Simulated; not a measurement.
Computed results, one entry a study.

Generalised stacking fault on (110) of a KCl-RbCl solid solution (80 atoms): a short ab initio trajectory. The cell holds 80 atoms: 13 Rb, 40 Cl and 27 K. Cell: a = 7.339 Å, b = 10.379 Å, c = 26.194 Å, α = 90.0°, β = 84.0°, γ = 90.0°. It derives from KCl and RbCl. CsCl-type KCl (a = 3.6697 A), cell with z along [110], 2 x 2 x 5 periods; the third cell vector is tilted by 0.750 of [001] and lengthened by 0.1 A, so the cell holds one fault; displaced by a Gaussian of 0.01 A; 13 of 40 K sites given to Rb at random (lattice constant by Vegard's rule between KCl and RbCl). The structure's axis is c. The calculation used Kohn-Sham DFT, PBE, PAW (set soft_2), plane waves, with cutoff 420 eV, 2×1×1 k-mesh, Gaussian occupations, smearing width 0.025 eV in one of its runs. The mean temperature, second half is 260.7 K. The temperature swing, second half is 61.59 K, the slope of the conserved energy against time, by least squares is 0.1844 meV/atom/ps and the free energy per atom is -1591.4674 eV/atom. The density is 3 g/cm³ and the pressure is 5.893 GPa. The r.m.s. force component is 0.3155 eV/Å. The spacing of highest filled and lowest empty level is 5.063 eV and the wall time of the 3 DFT runs is 5.9 min. It took 3 runs, 5.9 min in all on 8 threads of Arm Neoverse V2, shared host (the runs of this entry). Over the second half of 96 fs the temperature averages 261 K, rising from about 183 to 337 K (means over the first and last quarter of that half). The conserved energy stays within 0.048 meV/atom, peak to peak. The mean temperature of 261 K lies well off the 600 K of the input, so the thermostat hasn't yet brought the run to equilibrium. The run spans 0.10 ps, too short for its means to be equilibrium values. The pressure of 5.9 GPa is that of one thermal frame at a volume set beforehand, without the kinetic term. The host structure and its lattice constant were typed by rule, without a check against the phase diagram.

[Hosts, paths, dates, database ids (printed as entryN), source tags and the programs' standing remarks are cut or masked in the printed files.]
